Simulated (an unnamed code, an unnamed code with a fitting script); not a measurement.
# Mesh, cutoff and frequencies in RPA: MgAl2C2 (P-3m1), part 2 of 4

Wanted: convergence and cost of the RPA correlation energy of MgAl2C2 (P-3m1).

unnamed code; EXX+RPA on LDA, plane waves, norm-conserving pseudopotentials.

So far. Step 7 (Response cutoff, 4×4×2 mesh, cutoffs to 240 eV, 509 …): Extrapolated from these cutoffs, the correlation energy is -6.72 eV per atom (fit error 0.05); such a limit moves with the range of cutoffs.

## (8) Bands, 4×4×2 mesh, cutoffs to 160 eV, 23 empty bands

File input.yaml:

```yaml
crystal:
  lattice:
    - [3.377, 0.0, 0.0]
    - [-1.6885, 2.9245677886, 0.0]
    - [0.0, 0.0, 5.817]
  atoms:
    - { symbol: Mg, position: [0.0, 0.0, 0.0] }
    - { symbol: Al, position: [0.3333333333, 0.6666666667, 0.350255194] }
    - { symbol: Al, position: [0.6666666667, 0.3333333333, 0.649744806] }
    - { symbol: C, position: [0.3333333333, 0.6666666667, 0.7282484986] }
    - { symbol: C, position: [0.6666666667, 0.3333333333, 0.2717515014] }
kpoints:
  mp_grid: { grid: [4, 4, 2] }
hamiltonian:
  xc: lda
  pseudopotentials: { kind: nc, xc_functional: pbe }
scf:
  occupations: { method: fixed }
  lower_state_search: "off"
  convergence: { dr2_threshold: 1.0e-09 }
output:
  rpa_energy:
    ecut_chi_ladder: [96, 112, 128, 144, 160]
    long_wavelength: optical_limit
    n_empty_bands: 23
basis:
  ecutwfc: 1142.878222
  xc_grid: 3
```

On the command line:

```sh
$ dft run input.yaml --threads 8 --pin off --max-ram 18432MiB --backend cpu --events-out ev --progress --plain --runs-dir out
```

What it wrote:

```text
[...]
Crystal: 5 atoms, lattice volume = 57.450 Å³
Basis set: ecut = 1142.878222 eV, 5049 PW (Γ), exchange–correlation on 120×120×216 points (27 copies of the dense FFT grid, shifted against one another)
Bands: 17, of which v1, the nominal top of the filled ones, is band 12 counted from 1 (11 counted from 0)
Symmetry: 12 space group operations
[...]
k-points: 8 of 32
[...]
( 0.0000,  0.2500,  0.5000)    0.76168     0.132108           0.120501   0.065273
    ( 0.2500,  0.2500,  0.0000)    0.93029     0.176645           0.158657   0.094309
    ( 0.0000,  0.5000,  0.0000)    1.07421     0.213159           0.187192   0.121554
    ( 0.2500,  0.2500,  0.5000)    1.07569     0.214907           0.188147   0.122237
  core–valence xc dropped  : E_EXX =     -2008.789897 eV   E_EXX+RPA =     -2040.237090 eV
  core–valence xc semilocal: E_EXX =     -2248.270382 eV   E_EXX+RPA =     -2279.717575 eV
[key lines of the parts left out:]
SCF converged after 9 iterations
Free energy (F): -2265.612471 eV
Fermi energy:    8.221943 eV
```

Elapsed: 13 s, on 8 threads of Arm Neoverse V1, shared host; peak memory 0.49 GiB; 62 s of CPU time.

This step gave:

```yaml
exact_exchange_energy: -332.9613 eV
rpa_correlation_energy: -31.45 eV
```

Extrapolated from these cutoffs, the correlation energy is -6.29 eV per atom (fit error 0.05); such a limit moves with the range of cutoffs.

## (9) Bands, 4×4×2 mesh, cutoffs to 160 eV, 24 empty bands, volume +5 %

Edit input.yaml of step 8 so:

```diff
@@ -2,5 +2,5 @@
   lattice:
-    - [3.377, 0.0, 0.0]
-    - [-1.6885, 2.9245677886, 0.0]
-    - [0.0, 0.0, 5.817]
+    - [3.432370497, 0.0, 0.0]
+    - [-1.7161852485, 2.9725200456, 0.0]
+    - [0.0, 0.0, 5.9123776076]
   atoms:
@@ -24,3 +24,3 @@
     long_wavelength: optical_limit
-    n_empty_bands: 23
+    n_empty_bands: 24
 basis:
```

What it wrote:

```text
[...]
Crystal: 5 atoms, lattice volume = 60.323 Å³
Basis set: ecut = 1142.878222 eV, 5265 PW (Γ), exchange–correlation on 120×120×216 points (27 copies of the dense FFT grid, shifted against one another)
Bands: 17, of which v1, the nominal top of the filled ones, is band 12 counted from 1 (11 counted from 0)
Symmetry: 12 space group operations
[...]
k-points: 8 of 32
[...]
( 0.0000,  0.2500,  0.5000)    0.74939     0.132387           0.121274   0.064749
    ( 0.2500,  0.2500,  0.0000)    0.91528     0.176830           0.159655   0.093573
    ( 0.0000,  0.5000,  0.0000)    1.05688     0.213038           0.188352   0.120583
    ( 0.2500,  0.2500,  0.5000)    1.05834     0.214835           0.189473   0.121273
  core–valence xc dropped  : E_EXX =     -2008.828482 eV   E_EXX+RPA =     -2040.338900 eV
  core–valence xc semilocal: E_EXX =     -2248.082798 eV   E_EXX+RPA =     -2279.593216 eV
[key lines of the parts left out:]
SCF converged after 10 iterations
Free energy (F): -2265.480776 eV
Fermi energy:    7.721521 eV
```

The job ended after 13 s (8 threads; peak memory 0.5 GiB).

This step gave:

```
exact exchange energy  : -331.0779 eV
RPA correlation energy : -31.51 eV
```

Extrapolated from these cutoffs, the correlation energy is -6.30 eV per atom (fit error 0.05); such a limit moves with the range of cutoffs.

## (10) Bands, 4×4×2 mesh, cutoffs to 160 eV, 79 empty bands

Edit input.yaml of step 9 so:

```diff
@@ -2,5 +2,5 @@
   lattice:
-    - [3.432370497, 0.0, 0.0]
-    - [-1.7161852485, 2.9725200456, 0.0]
-    - [0.0, 0.0, 5.9123776076]
+    - [3.377, 0.0, 0.0]
+    - [-1.6885, 2.9245677886, 0.0]
+    - [0.0, 0.0, 5.817]
   atoms:
@@ -24,3 +24,3 @@
     long_wavelength: optical_limit
-    n_empty_bands: 24
+    n_empty_bands: 79
 basis:
```

What it wrote:

```text
[...]
Crystal: 5 atoms, lattice volume = 57.450 Å³
Basis set: ecut = 1142.878222 eV, 5049 PW (Γ), exchange–correlation on 120×120×216 points (27 copies of the dense FFT grid, shifted against one another)
Bands: 17, of which v1, the nominal top of the filled ones, is band 12 counted from 1 (11 counted from 0)
Symmetry: 12 space group operations
[...]
k-points: 8 of 32
[...]
( 0.0000,  0.2500,  0.5000)    0.76168     0.132108           0.128093   0.065332
    ( 0.2500,  0.2500,  0.0000)    0.93029     0.176645           0.170527   0.094392
    ( 0.0000,  0.5000,  0.0000)    1.07421     0.213159           0.204882   0.121670
    ( 0.2500,  0.2500,  0.5000)    1.07569     0.214907           0.206671   0.122360
  core–valence xc dropped  : E_EXX =     -2008.789897 eV   E_EXX+RPA =     -2040.088530 eV
  core–valence xc semilocal: E_EXX =     -2248.270382 eV   E_EXX+RPA =     -2279.569015 eV
[key lines of the parts left out:]
SCF converged after 9 iterations
Free energy (F): -2265.612471 eV
Fermi energy:    8.221943 eV
```

It took 16 s on 8 threads; peak memory 0.73 GiB; 84 s of CPU time.

This step gave:

```yaml
exact_exchange_energy: -332.9613 eV
rpa_correlation_energy: -31.30 eV
```

Extrapolated from these cutoffs, the correlation energy is -6.26 eV per atom (fit error 0.05); such a limit moves with the range of cutoffs.

## (11) Bands, 4×4×2 mesh, cutoffs to 160 eV, 83 empty bands, volume +5 %

Edit input.yaml of step 10 so:

```diff
@@ -2,5 +2,5 @@
   lattice:
-    - [3.377, 0.0, 0.0]
-    - [-1.6885, 2.9245677886, 0.0]
-    - [0.0, 0.0, 5.817]
+    - [3.432370497, 0.0, 0.0]
+    - [-1.7161852485, 2.9725200456, 0.0]
+    - [0.0, 0.0, 5.9123776076]
   atoms:
@@ -24,3 +24,3 @@
     long_wavelength: optical_limit
-    n_empty_bands: 79
+    n_empty_bands: 83
 basis:
```

What it wrote:

```text
[...]
Crystal: 5 atoms, lattice volume = 60.323 Å³
Basis set: ecut = 1142.878222 eV, 5265 PW (Γ), exchange–correlation on 120×120×216 points (27 copies of the dense FFT grid, shifted against one another)
Bands: 17, of which v1, the nominal top of the filled ones, is band 12 counted from 1 (11 counted from 0)
Symmetry: 12 space group operations
[...]
k-points: 8 of 32
[...]
( 0.0000,  0.2500,  0.5000)    0.74939     0.132387           0.128519   0.064808
    ( 0.2500,  0.2500,  0.0000)    0.91528     0.176830           0.170959   0.093653
    ( 0.0000,  0.5000,  0.0000)    1.05688     0.213038           0.205107   0.120695
    ( 0.2500,  0.2500,  0.5000)    1.05834     0.214835           0.206927   0.121391
  core–valence xc dropped  : E_EXX =     -2008.828482 eV   E_EXX+RPA =     -2040.189684 eV
  core–valence xc semilocal: E_EXX =     -2248.082798 eV   E_EXX+RPA =     -2279.444000 eV
[key lines of the parts left out:]
SCF converged after 10 iterations
Free energy (F): -2265.480776 eV
Fermi energy:    7.721521 eV
```

The job ended after 17 s (8 threads; peak memory 0.77 GiB).

Numbers from this step:

```yaml
exact_exchange_energy: -331.0779 eV
rpa_correlation_energy: -31.36 eV
```

Extrapolated from these cutoffs, the correlation energy is -6.27 eV per atom (fit error 0.05); such a limit moves with the range of cutoffs.

## (12) k mesh, 3×3×2 mesh, cutoffs to 160 eV, 264 empty bands

input.yaml, the sections that differ from step 11:

```yaml
crystal:
  lattice:
    - [3.377, 0.0, 0.0]
    - [-1.6885, 2.9245677886, 0.0]
    - [0.0, 0.0, 5.817]
  atoms:
    - { symbol: Mg, position: [0.0, 0.0, 0.0] }
    - { symbol: Al, position: [0.3333333333, 0.6666666667, 0.350255194] }
    - { symbol: Al, position: [0.6666666667, 0.3333333333, 0.649744806] }
    - { symbol: C, position: [0.3333333333, 0.6666666667, 0.7282484986] }
    - { symbol: C, position: [0.6666666667, 0.3333333333, 0.2717515014] }
kpoints:
  mp_grid: { grid: [3, 3, 2] }
output:
  rpa_energy:
    ecut_chi_ladder: [96, 112, 128, 144, 160]
    long_wavelength: optical_limit
    n_empty_bands: 264
# hamiltonian, scf, basis: as in step 11
```

What it wrote:

```text
[...]
Crystal: 5 atoms, lattice volume = 57.450 Å³
Basis set: ecut = 1142.878222 eV, 5049 PW (Γ), exchange–correlation on 120×120×216 points (27 copies of the dense FFT grid, shifted against one another)
Bands: 17, of which v1, the nominal top of the filled ones, is band 12 counted from 1 (11 counted from 0)
Symmetry: 12 space group operations
[...]
k-points: 6 of 18
[...]
( 0.0000,  0.3333,  0.0000)    0.71614     0.117223           0.116138   0.057725
    ( 0.0000,  0.3333,  0.5000)    0.89696     0.166158           0.164439   0.088188
    ( 0.3333,  0.3333,  0.0000)    1.24039     0.260404           0.257030   0.157195
    ( 0.3333,  0.3333,  0.5000)    1.35286     0.288871           0.284818   0.181574
  core–valence xc dropped  : E_EXX =     -2008.598283 eV   E_EXX+RPA =     -2039.965655 eV
  core–valence xc semilocal: E_EXX =     -2248.071825 eV   E_EXX+RPA =     -2279.439197 eV
[key lines of the parts left out:]
SCF converged after 9 iterations
Free energy (F): -2265.315153 eV
Fermi energy:    8.273876 eV
```

Run time: 18 s. Hardware: 8 threads; peak memory 1.7 GiB; 100 s of CPU time.

This step gave:

```yaml
exact_exchange_energy: -333.2158 eV
rpa_correlation_energy: -31.37 eV
```

Extrapolated from these cutoffs, the correlation energy is -6.27 eV per atom (fit error 0.05); such a limit moves with the range of cutoffs.

## (13) k mesh, 3×3×2 mesh, cutoffs to 160 eV, 277 empty bands, volume +5 %

Edit input.yaml of step 12 so:

```diff
@@ -2,5 +2,5 @@
   lattice:
-    - [3.377, 0.0, 0.0]
-    - [-1.6885, 2.9245677886, 0.0]
-    - [0.0, 0.0, 5.817]
+    - [3.432370497, 0.0, 0.0]
+    - [-1.7161852485, 2.9725200456, 0.0]
+    - [0.0, 0.0, 5.9123776076]
   atoms:
@@ -24,3 +24,3 @@
     long_wavelength: optical_limit
-    n_empty_bands: 264
+    n_empty_bands: 277
 basis:
```

What it wrote:

```text
[...]
Crystal: 5 atoms, lattice volume = 60.323 Å³
Basis set: ecut = 1142.878222 eV, 5265 PW (Γ), exchange–correlation on 120×120×216 points (27 copies of the dense FFT grid, shifted against one another)
Bands: 17, of which v1, the nominal top of the filled ones, is band 12 counted from 1 (11 counted from 0)
Symmetry: 12 space group operations
[...]
k-points: 6 of 18
[...]
( 0.0000,  0.3333,  0.0000)    0.70459     0.117501           0.116450   0.057268
    ( 0.0000,  0.3333,  0.5000)    0.88249     0.166321           0.164662   0.087483
    ( 0.3333,  0.3333,  0.0000)    1.22038     0.260113           0.256851   0.155943
    ( 0.3333,  0.3333,  0.5000)    1.33104     0.288351           0.284440   0.180133
  core–valence xc dropped  : E_EXX =     -2008.638156 eV   E_EXX+RPA =     -2040.031031 eV
  core–valence xc semilocal: E_EXX =     -2247.884427 eV   E_EXX+RPA =     -2279.277302 eV
[key lines of the parts left out:]
SCF converged after 9 iterations
Free energy (F): -2265.181162 eV
Fermi energy:    7.774271 eV
```

Run time: 21 s. Hardware: 8 threads; peak memory 1.9 GiB; 2 min of CPU time.

This step gave:

| Property | Result |
| --- | --- |
| exact exchange energy | -331.3359 eV |
| RPA correlation energy | -31.39 eV |

Extrapolated from these cutoffs, the correlation energy is -6.28 eV per atom (fit error 0.05); such a limit moves with the range of cutoffs.

## (14) k mesh, 5×5×3 mesh, cutoffs to 160 eV, 264 empty bands

input.yaml, the sections that differ from step 13:

```yaml
crystal:
  lattice:
    - [3.377, 0.0, 0.0]
    - [-1.6885, 2.9245677886, 0.0]
    - [0.0, 0.0, 5.817]
  atoms:
    - { symbol: Mg, position: [0.0, 0.0, 0.0] }
    - { symbol: Al, position: [0.3333333333, 0.6666666667, 0.350255194] }
    - { symbol: Al, position: [0.6666666667, 0.3333333333, 0.649744806] }
    - { symbol: C, position: [0.3333333333, 0.6666666667, 0.7282484986] }
    - { symbol: C, position: [0.6666666667, 0.3333333333, 0.2717515014] }
kpoints:
  mp_grid: { grid: [5, 5, 3] }
output:
  rpa_energy:
    ecut_chi_ladder: [96, 112, 128, 144, 160]
    long_wavelength: optical_limit
    n_empty_bands: 264
# hamiltonian, scf, basis: as in step 13
```

What it wrote:

```text
[...]
Crystal: 5 atoms, lattice volume = 57.450 Å³
Basis set: ecut = 1142.878222 eV, 5049 PW (Γ), exchange–correlation on 120×120×216 points (27 copies of the dense FFT grid, shifted against one another)
Bands: 17, of which v1, the nominal top of the filled ones, is band 12 counted from 1 (11 counted from 0)
Symmetry: 12 space group operations
[...]
k-points: 12 of 75
[...]
( 0.0000,  0.2000,  0.3333)    0.56059     0.081567           0.080907   0.036474
    ( 0.0000,  0.2000, -0.3333)    0.56059     0.080799           0.080139   0.036379
    ( 0.2000,  0.2000,  0.0000)    0.74423     0.126945           0.125771   0.062435
    ( 0.2000,  0.2000,  0.3333)    0.82675     0.148399           0.146945   0.075941
  core–valence xc dropped  : E_EXX =     -2008.805612 eV   E_EXX+RPA =     -2040.073312 eV
  core–valence xc semilocal: E_EXX =     -2248.288673 eV   E_EXX+RPA =     -2279.556374 eV
[key lines of the parts left out:]
SCF converged after 9 iterations
Free energy (F): -2265.672516 eV
Fermi energy:    8.290344 eV
```

Wall time 1.9 min (8 threads); peak memory 2 GiB.

Numbers from this step:

| Property | Result |
| --- | --- |
| exact exchange energy | -332.8754 eV |
| RPA correlation energy | -31.27 eV |

Extrapolated from these cutoffs, the correlation energy is -6.25 eV per atom (fit error 0.05); such a limit moves with the range of cutoffs.

## (15) k mesh, 5×5×3 mesh, cutoffs to 160 eV, 277 empty bands, volume +5 %

Edit input.yaml of step 14 so:

```diff
@@ -2,5 +2,5 @@
   lattice:
-    - [3.377, 0.0, 0.0]
-    - [-1.6885, 2.9245677886, 0.0]
-    - [0.0, 0.0, 5.817]
+    - [3.432370497, 0.0, 0.0]
+    - [-1.7161852485, 2.9725200456, 0.0]
+    - [0.0, 0.0, 5.9123776076]
   atoms:
@@ -24,3 +24,3 @@
     long_wavelength: optical_limit
-    n_empty_bands: 264
+    n_empty_bands: 277
 basis:
```

What it wrote:

```text
[...]
Crystal: 5 atoms, lattice volume = 60.323 Å³
Basis set: ecut = 1142.878222 eV, 5265 PW (Γ), exchange–correlation on 120×120×216 points (27 copies of the dense FFT grid, shifted against one another)
Bands: 17, of which v1, the nominal top of the filled ones, is band 12 counted from 1 (11 counted from 0)
Symmetry: 12 space group operations
[...]
k-points: 12 of 75
[...]
( 0.0000,  0.2000,  0.3333)    0.55155     0.081932           0.081297   0.036179
    ( 0.0000,  0.2000, -0.3333)    0.55155     0.081106           0.080470   0.036083
    ( 0.2000,  0.2000,  0.0000)    0.73223     0.127295           0.126164   0.061934
    ( 0.2000,  0.2000,  0.3333)    0.81341     0.148649           0.147249   0.075339
  core–valence xc dropped  : E_EXX =     -2008.843991 eV   E_EXX+RPA =     -2040.165282 eV
  core–valence xc semilocal: E_EXX =     -2248.101123 eV   E_EXX+RPA =     -2279.422414 eV
[key lines of the parts left out:]
SCF converged after 9 iterations
Free energy (F): -2265.542643 eV
Fermi energy:    7.802412 eV
```

The job ended after 2 min (8 threads; peak memory 2.2 GiB; 11 min of CPU time).

This step gave:

```
exact exchange energy  : -330.9894 eV
RPA correlation energy : -31.32 eV
```

Extrapolated from these cutoffs, the correlation energy is -6.26 eV per atom (fit error 0.05); such a limit moves with the range of cutoffs.

## (16) Long-wave term, 4×4×2 mesh, cutoffs to 160 eV, 264 empty bands

input.yaml, the sections that differ from step 15:

```yaml
crystal:
  lattice:
    - [3.377, 0.0, 0.0]
    - [-1.6885, 2.9245677886, 0.0]
    - [0.0, 0.0, 5.817]
  atoms:
    - { symbol: Mg, position: [0.0, 0.0, 0.0] }
    - { symbol: Al, position: [0.3333333333, 0.6666666667, 0.350255194] }
    - { symbol: Al, position: [0.6666666667, 0.3333333333, 0.649744806] }
    - { symbol: C, position: [0.3333333333, 0.6666666667, 0.7282484986] }
    - { symbol: C, position: [0.6666666667, 0.3333333333, 0.2717515014] }
kpoints:
  mp_grid: { grid: [4, 4, 2] }
output:
  rpa_energy:
    ecut_chi_ladder: [96, 112, 128, 144, 160]
    long_wavelength: neglected
    n_empty_bands: 264
# hamiltonian, scf, basis: as in step 15
```

What it wrote:

```text
[...]
Crystal: 5 atoms, lattice volume = 57.450 Å³
Basis set: ecut = 1142.878222 eV, 5049 PW (Γ), exchange–correlation on 120×120×216 points (27 copies of the dense FFT grid, shifted against one another)
Bands: 17, of which v1, the nominal top of the filled ones, is band 12 counted from 1 (11 counted from 0)
Symmetry: 12 space group operations
[...]
k-points: 8 of 32
[...]
( 0.0000,  0.2500,  0.5000)    0.76168     0.132108           0.130879   0.065336
    ( 0.2500,  0.2500,  0.0000)    0.93029     0.176645           0.174789   0.094399
    ( 0.0000,  0.5000,  0.0000)    1.07421     0.213159           0.210658   0.121680
    ( 0.2500,  0.2500,  0.5000)    1.07569     0.214907           0.212404   0.122369
  core–valence xc dropped  : E_EXX =     -2009.152142 eV   E_EXX+RPA =     -2040.202090 eV
  core–valence xc semilocal: E_EXX =     -2248.632627 eV   E_EXX+RPA =     -2279.682575 eV
[key lines of the parts left out:]
SCF converged after 9 iterations
Free energy (F): -2265.612471 eV
Fermi energy:    8.221943 eV
```

Wall time 34 s (8 threads); peak memory 1.9 GiB.

This step gave:

```
exact exchange energy  : -333.3235 eV
RPA correlation energy : -31.05 eV
```

Extrapolated from these cutoffs, the correlation energy is -6.21 eV per atom (fit error 0.05); such a limit moves with the range of cutoffs.

## (17) Long-wave term, 4×4×2 mesh, cutoffs to 160 eV, 277 empty bands, volume +5 %

Edit input.yaml of step 16 so:

```diff
@@ -2,5 +2,5 @@
   lattice:
-    - [3.377, 0.0, 0.0]
-    - [-1.6885, 2.9245677886, 0.0]
-    - [0.0, 0.0, 5.817]
+    - [3.432370497, 0.0, 0.0]
+    - [-1.7161852485, 2.9725200456, 0.0]
+    - [0.0, 0.0, 5.9123776076]
   atoms:
@@ -24,3 +24,3 @@
     long_wavelength: neglected
-    n_empty_bands: 264
+    n_empty_bands: 277
 basis:
```

What it wrote:

```text
[...]
Crystal: 5 atoms, lattice volume = 60.323 Å³
Basis set: ecut = 1142.878222 eV, 5265 PW (Γ), exchange–correlation on 120×120×216 points (27 copies of the dense FFT grid, shifted against one another)
Bands: 17, of which v1, the nominal top of the filled ones, is band 12 counted from 1 (11 counted from 0)
Symmetry: 12 space group operations
[...]
k-points: 8 of 32
[...]
( 0.0000,  0.2500,  0.5000)    0.74939     0.132387           0.131210   0.064812
    ( 0.2500,  0.2500,  0.0000)    0.91528     0.176830           0.175061   0.093659
    ( 0.0000,  0.5000,  0.0000)    1.05688     0.213038           0.210656   0.120703
    ( 0.2500,  0.2500,  0.5000)    1.05834     0.214835           0.212446   0.121399
  core–valence xc dropped  : E_EXX =     -2009.187218 eV   E_EXX+RPA =     -2040.298536 eV
  core–valence xc semilocal: E_EXX =     -2248.441534 eV   E_EXX+RPA =     -2279.552852 eV
[key lines of the parts left out:]
SCF converged after 10 iterations
Free energy (F): -2265.480776 eV
Fermi energy:    7.721521 eV
```

The job ended after 34 s (8 threads; peak memory 2.1 GiB).

This step gave:

```
exact exchange energy  : -331.4367 eV
RPA correlation energy : -31.11 eV
```

Extrapolated from these cutoffs, the correlation energy is -6.22 eV per atom (fit error 0.05); such a limit moves with the range of cutoffs.

(Continued in part 3 of 4.)

[Paths, hosts, dates, memory and timing lines, banners, echoed tables and standing remarks are left out of the program output.]

[Logs are printed without paths, hosts, clocks, repeated set-up lines and the standing remarks that a program may print on its own settings, such as how far it seeks lower states.]

[Runs of the session that timed out or met a known fault of the program may be left out.]

[Hosts, paths, dates, database ids (printed as entryN), source tags and the programs' standing remarks are cut or masked in the printed files.]
